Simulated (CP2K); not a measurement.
# Core excitations of 1,3-dioxolane, part 2 of 3

Aim: the absorption lines of gas-phase 1,3-dioxolane (C K edge), atom by atom, and how they depend on functional, basis and the core-level correction.

CP2K 2026.2; core excitations of 1,3-dioxolane by linear-response TDDFT with core-valence separation.

So far. Step 2 (Relaxing the start structure): The optimisation converged. Bond lengths (Å): C1–C2 1.520, C1–O5 1.443, C2–O3 1.441, O3–C4 1.433, C4–O5 1.438, C–H 1.096 to 1.104.

## 4. GW2X correction, C K edge

Level of this step: core excitations by linear-response TDDFT with core-valence separation, all-electron GAPW, PBEh(45%), GW2X correction of the core level (CP2K).

Changed: GW2X switched on. The orbitals of the earlier run with this functional and basis are copied in, so most of the SCF is skipped.

Contents of run.inp:

```
&GLOBAL
  PROJECT mol
  RUN_TYPE ENERGY
  PRINT_LEVEL LOW
  PREFERRED_DIAG_LIBRARY SCALAPACK
&END GLOBAL
&FORCE_EVAL
  &DFT
    BASIS_SET_FILE_NAME EMSL_BASIS_SETS
    POTENTIAL_FILE_NAME POTENTIAL
    AUTO_BASIS RI_XAS MEDIUM
    CHARGE 0
    &MGRID
      CUTOFF 300
      REL_CUTOFF 50
      NGRIDS 5
    &END MGRID
    &QS
      METHOD GAPW
    &END QS
    &POISSON
      PERIODIC NONE
      PSOLVER WAVELET
    &END POISSON
    &SCF
      SCF_GUESS RESTART
      EPS_SCF 1.0E-07
      MAX_SCF 60
    &END SCF
    &XC
      &XC_FUNCTIONAL
        &HYB_GGA_XC_PBEH
          _BETA 0.45
        &END HYB_GGA_XC_PBEH
      &END XC_FUNCTIONAL
      &HF
        FRACTION 0.45
        &MEMORY
          MAX_MEMORY 3600
        &END MEMORY
      &END HF
    &END XC
    &XAS_TDP
      &DONOR_STATES
        DEFINE_EXCITED BY_INDEX
        ATOM_LIST 1 4
        STATE_TYPES 1s 1s
        N_SEARCH 5
        LOCALIZE
      &END DONOR_STATES
      TAMM_DANCOFF T
      N_EXCITED 30
      GRID C 150 200
      &KERNEL
        RI_REGION 3
        &XC_FUNCTIONAL
          &HYB_GGA_XC_PBEH
            _BETA 0.45
          &END HYB_GGA_XC_PBEH
        &END XC_FUNCTIONAL
        &EXACT_EXCHANGE
          FRACTION 0.45
        &END EXACT_EXCHANGE
      &END KERNEL
      &GW2X
      &END GW2X
    &END XAS_TDP
    &LOCALIZE
    &END LOCALIZE
  &END DFT
  &SUBSYS
    &CELL
      ABC 12 12 12
      PERIODIC NONE
    &END CELL
    &TOPOLOGY
      &CENTER_COORDINATES
      &END CENTER_COORDINATES
    &END TOPOLOGY
    &COORD
      C    -0.404790    1.016963    0.096744
      C    -1.014256   -0.375265    0.140654
      O     0.131605   -1.197587    0.437828
      C     1.243575   -0.560080   -0.203637
      O     0.858884    0.779757   -0.557714
      H    -0.251937    1.417864    1.114062
      H    -0.964352    1.740119   -0.508616
      H    -1.454818   -0.651398   -0.833596
      H    -1.751239   -0.525990    0.938310
      H     2.083251   -0.563885    0.512056
      H     1.524078   -1.080497   -1.136090
    &END COORD
    &KIND C
      BASIS_SET aug-cc-pVDZ
      POTENTIAL ALL
    &END KIND
    &KIND O
      BASIS_SET aug-cc-pVDZ
      POTENTIAL ALL
    &END KIND
    &KIND H
      BASIS_SET aug-cc-pVDZ
      POTENTIAL ALL
    &END KIND
  &END SUBSYS
&END FORCE_EVAL
```

On the command line:

```console
$ OMP_NUM_THREADS=2 cp2k.psmp -i run.inp -o run.out
```

Numbers of over 12 decimals in the logs are rounded to 6 here.

What it wrote:

```text
 [... SCF ...]
 Total energy:                                              -268.101923
 [...]
  # Start of calculations for donor state of type 1s for atom   1 of kind C
    The following localized MO(s) have been associated with the donor state(s)
    based on the overlap with the components of a minimal STO basis:
                                             Spin   MO index     overlap(sum)
                                                1          5          0.99364
    The next best overlap for spin 1 is 0.00000 for MO with index    1
    Mulliken population analysis retricted to the associated MO(s) yields:
                                                  Spin  MO index     charge
                                                     1         5      0.994
    - GW2X correction for donor MO with spin  1 and MO index    5:
                             iteration                convergence (eV)
                                     1                       11.452098
                                     2                        1.272621
                                     3                        0.007796
      Final GW2X shift for this donor MO (eV):   6.353862
    Calculations done:
    First singlet XAS excitation energy (eV):                291.543688
    Ionization potentials for XPS (GW2X):                    293.746198
  # Start of calculations for donor state of type 1s for atom   4 of kind C
    The following localized MO(s) have been associated with the donor state(s)
    based on the overlap with the components of a minimal STO basis:
                                             Spin   MO index     overlap(sum)
                                                1          3          0.99655
    The next best overlap for spin 1 is 0.00000 for MO with index    1
    Mulliken population analysis retricted to the associated MO(s) yields:
                                                  Spin  MO index     charge
                                                     1         3      0.997
    - GW2X correction for donor MO with spin  1 and MO index    3:
                             iteration                convergence (eV)
                                     1                       11.389192
                                     2                        1.227558
                                     3                        0.007135
      Final GW2X shift for this donor MO (eV):   6.455466
    Calculations done:
    First singlet XAS excitation energy (eV):                292.812241
    Ionization potentials for XPS (GW2X):                    294.949572
  !===========================================================================!
  !     End of TDDFPT driven X-rays absorption spectroscopy calculations      !
  !===========================================================================!
 ENERGY| Total FORCE_EVAL ( QS ) energy [hartree]           -266.813722
```

It took 25 s on 2 threads of Arm Neoverse V1, shared host; peak memory 1.6 GiB.

The closing ENERGY line (-266.814 Ha) differs from the SCF total energy (-268.102 Ha); it is printed after the GW2X step and isn't used here.

Against PBEh(45%) in aug-cc-pVDZ, the leading lines move by +6.35 eV (C1, to 291.54) and +6.45 eV (C4, to 292.81).

```
atom  GW2X shift (eV)  core ionisation energy (eV)  leading line (eV)  term value (eV)
  C1             6.35                       293.75             291.54             2.21
  C4             6.46                       294.95             292.81             2.14
```

## 5. Another functional, C K edge

Changed: functional from PBEh(45%) to PBEh(60%).

Contents of run.inp:

```
&GLOBAL
  PROJECT mol
  RUN_TYPE ENERGY
  PRINT_LEVEL LOW
  PREFERRED_DIAG_LIBRARY SCALAPACK
&END GLOBAL
&FORCE_EVAL
  &DFT
    BASIS_SET_FILE_NAME EMSL_BASIS_SETS
    POTENTIAL_FILE_NAME POTENTIAL
    AUTO_BASIS RI_XAS MEDIUM
    CHARGE 0
    &MGRID
      CUTOFF 300
      REL_CUTOFF 50
      NGRIDS 5
    &END MGRID
    &QS
      METHOD GAPW
    &END QS
    &POISSON
      PERIODIC NONE
      PSOLVER WAVELET
    &END POISSON
    &SCF
      SCF_GUESS ATOMIC
      EPS_SCF 1.0E-07
      MAX_SCF 60
    &END SCF
    &XC
      &XC_FUNCTIONAL
        &HYB_GGA_XC_PBEH
          _BETA 0.60
        &END HYB_GGA_XC_PBEH
      &END XC_FUNCTIONAL
      &HF
        FRACTION 0.6
        &MEMORY
          MAX_MEMORY 3600
        &END MEMORY
      &END HF
    &END XC
    &XAS_TDP
      &DONOR_STATES
        DEFINE_EXCITED BY_INDEX
        ATOM_LIST 1 4
        STATE_TYPES 1s 1s
        N_SEARCH 5
        LOCALIZE
      &END DONOR_STATES
      TAMM_DANCOFF T
      N_EXCITED 30
      GRID C 150 200
      &KERNEL
        RI_REGION 3
        &XC_FUNCTIONAL
          &HYB_GGA_XC_PBEH
            _BETA 0.60
          &END HYB_GGA_XC_PBEH
        &END XC_FUNCTIONAL
        &EXACT_EXCHANGE
          FRACTION 0.6
        &END EXACT_EXCHANGE
      &END KERNEL
    &END XAS_TDP
    &LOCALIZE
    &END LOCALIZE
  &END DFT
  &SUBSYS
    &CELL
      ABC 12 12 12
      PERIODIC NONE
    &END CELL
    &TOPOLOGY
      &CENTER_COORDINATES
      &END CENTER_COORDINATES
    &END TOPOLOGY
    &COORD
      C    -0.404790    1.016963    0.096744
      C    -1.014256   -0.375265    0.140654
      O     0.131605   -1.197587    0.437828
      C     1.243575   -0.560080   -0.203637
      O     0.858884    0.779757   -0.557714
      H    -0.251937    1.417864    1.114062
      H    -0.964352    1.740119   -0.508616
      H    -1.454818   -0.651398   -0.833596
      H    -1.751239   -0.525990    0.938310
      H     2.083251   -0.563885    0.512056
      H     1.524078   -1.080497   -1.136090
    &END COORD
    &KIND C
      BASIS_SET aug-cc-pVDZ
      POTENTIAL ALL
    &END KIND
    &KIND O
      BASIS_SET aug-cc-pVDZ
      POTENTIAL ALL
    &END KIND
    &KIND H
      BASIS_SET aug-cc-pVDZ
      POTENTIAL ALL
    &END KIND
  &END SUBSYS
&END FORCE_EVAL
```

What it wrote:

```text
 [... SCF ...]
 Total energy:                                              -268.117941
 [...]
  # Start of calculations for donor state of type 1s for atom   1 of kind C
    The following localized MO(s) have been associated with the donor state(s)
    based on the overlap with the components of a minimal STO basis:
                                             Spin   MO index     overlap(sum)
                                                1          5          0.99443
[...]
Mulliken population analysis retricted to the associated MO(s) yields:
                                                  Spin  MO index     charge
                                                     1         3      0.997
    Calculations done:
    First singlet XAS excitation energy (eV):                290.347438
  !===========================================================================!
  !     End of TDDFPT driven X-rays absorption spectroscopy calculations      !
  !===========================================================================!
 ENERGY| Total FORCE_EVAL ( QS ) energy [hartree]           -268.117941
```

Wall time 57 s (2 threads); peak memory 1.6 GiB.

Against PBEh(45%) in aug-cc-pVDZ, the leading lines move by +4.18 eV (C1, to 289.37) and +3.99 eV (C4, to 290.35); the strength of C1's goes from 0.0271 to 0.0591. The next line of C1 over the strength cut lies 0.68 eV higher, against 0.25.

## 6. Another basis, C K edge

Changed: basis from aug-cc-pVDZ to pc-2.

Contents of run.inp:

```
&GLOBAL
  PROJECT mol
  RUN_TYPE ENERGY
  PRINT_LEVEL LOW
  PREFERRED_DIAG_LIBRARY SCALAPACK
&END GLOBAL
&FORCE_EVAL
  &DFT
    BASIS_SET_FILE_NAME EMSL_BASIS_SETS
    POTENTIAL_FILE_NAME POTENTIAL
    AUTO_BASIS RI_XAS MEDIUM
    CHARGE 0
    &MGRID
      CUTOFF 300
      REL_CUTOFF 50
      NGRIDS 5
    &END MGRID
    &QS
      METHOD GAPW
    &END QS
    &POISSON
      PERIODIC NONE
      PSOLVER WAVELET
    &END POISSON
    &SCF
      SCF_GUESS ATOMIC
      EPS_SCF 1.0E-07
      MAX_SCF 60
    &END SCF
    &XC
      &XC_FUNCTIONAL
        &HYB_GGA_XC_PBEH
          _BETA 0.45
        &END HYB_GGA_XC_PBEH
      &END XC_FUNCTIONAL
      &HF
        FRACTION 0.45
        &MEMORY
          MAX_MEMORY 3600
        &END MEMORY
      &END HF
    &END XC
    &XAS_TDP
      &DONOR_STATES
        DEFINE_EXCITED BY_INDEX
        ATOM_LIST 1 4
        STATE_TYPES 1s 1s
        N_SEARCH 5
        LOCALIZE
      &END DONOR_STATES
      TAMM_DANCOFF T
      N_EXCITED 30
      GRID C 150 200
      &KERNEL
        RI_REGION 3
        &XC_FUNCTIONAL
          &HYB_GGA_XC_PBEH
            _BETA 0.45
          &END HYB_GGA_XC_PBEH
        &END XC_FUNCTIONAL
        &EXACT_EXCHANGE
          FRACTION 0.45
        &END EXACT_EXCHANGE
      &END KERNEL
    &END XAS_TDP
    &LOCALIZE
    &END LOCALIZE
  &END DFT
  &SUBSYS
    &CELL
      ABC 12 12 12
      PERIODIC NONE
    &END CELL
    &TOPOLOGY
      &CENTER_COORDINATES
      &END CENTER_COORDINATES
    &END TOPOLOGY
    &COORD
      C    -0.404790    1.016963    0.096744
      C    -1.014256   -0.375265    0.140654
      O     0.131605   -1.197587    0.437828
      C     1.243575   -0.560080   -0.203637
      O     0.858884    0.779757   -0.557714
      H    -0.251937    1.417864    1.114062
      H    -0.964352    1.740119   -0.508616
      H    -1.454818   -0.651398   -0.833596
      H    -1.751239   -0.525990    0.938310
      H     2.083251   -0.563885    0.512056
      H     1.524078   -1.080497   -1.136090
    &END COORD
    &KIND C
      BASIS_SET pc-2
      POTENTIAL ALL
    &END KIND
    &KIND O
      BASIS_SET pc-2
      POTENTIAL ALL
    &END KIND
    &KIND H
      BASIS_SET pc-2
      POTENTIAL ALL
    &END KIND
  &END SUBSYS
&END FORCE_EVAL
```

What it wrote:

```text
 [... SCF ...]
 Total energy:                                              -268.169787
 [...]
  # Start of calculations for donor state of type 1s for atom   1 of kind C
    The following localized MO(s) have been associated with the donor state(s)
    based on the overlap with the components of a minimal STO basis:
                                             Spin   MO index     overlap(sum)
                                                1          5          0.99818
[...]
Mulliken population analysis retricted to the associated MO(s) yields:
                                                  Spin  MO index     charge
                                                     1         3      0.998
    Calculations done:
    First singlet XAS excitation energy (eV):                286.243024
  !===========================================================================!
  !     End of TDDFPT driven X-rays absorption spectroscopy calculations      !
  !===========================================================================!
 ENERGY| Total FORCE_EVAL ( QS ) energy [hartree]           -268.169787
```

Elapsed: 87 s, on 2 threads; peak memory 2.5 GiB.

Against PBEh(45%) in aug-cc-pVDZ, the leading lines move by -0.09 eV (C1, to 285.10) and -0.12 eV (C4, to 286.24); the strength of C1's goes from 0.0271 to 0.0441. The next line of C1 over the strength cut lies 0.36 eV higher, against 0.25.

```
                                atom  energy (eV)  states  strength, one atom
C1 (bonded to C, O and 2 H), 2 alike       285.10       1              0.0441
                                           285.46       1              0.0154
                                           285.84       1              0.0333
                                           286.88       1              0.0044
          C4 (bonded to 2 O and 2 H)       286.24       1              0.0566
                                           286.43       1              0.0301
                                           287.21       1              0.0391
                                           287.96       1              0.0059
```

(Part 2 of 3 ends here.)

[Banner, clock and machine lines of the logs are left out without a mark of their own.]

[Logs are printed without paths, hosts, clocks, repeated set-up lines and the standing remarks that a program may print on its own settings, such as how far it seeks lower states.]

[Hosts, paths, dates, database ids (printed as entryN), source tags and the programs' standing remarks are cut or masked in the printed files.]
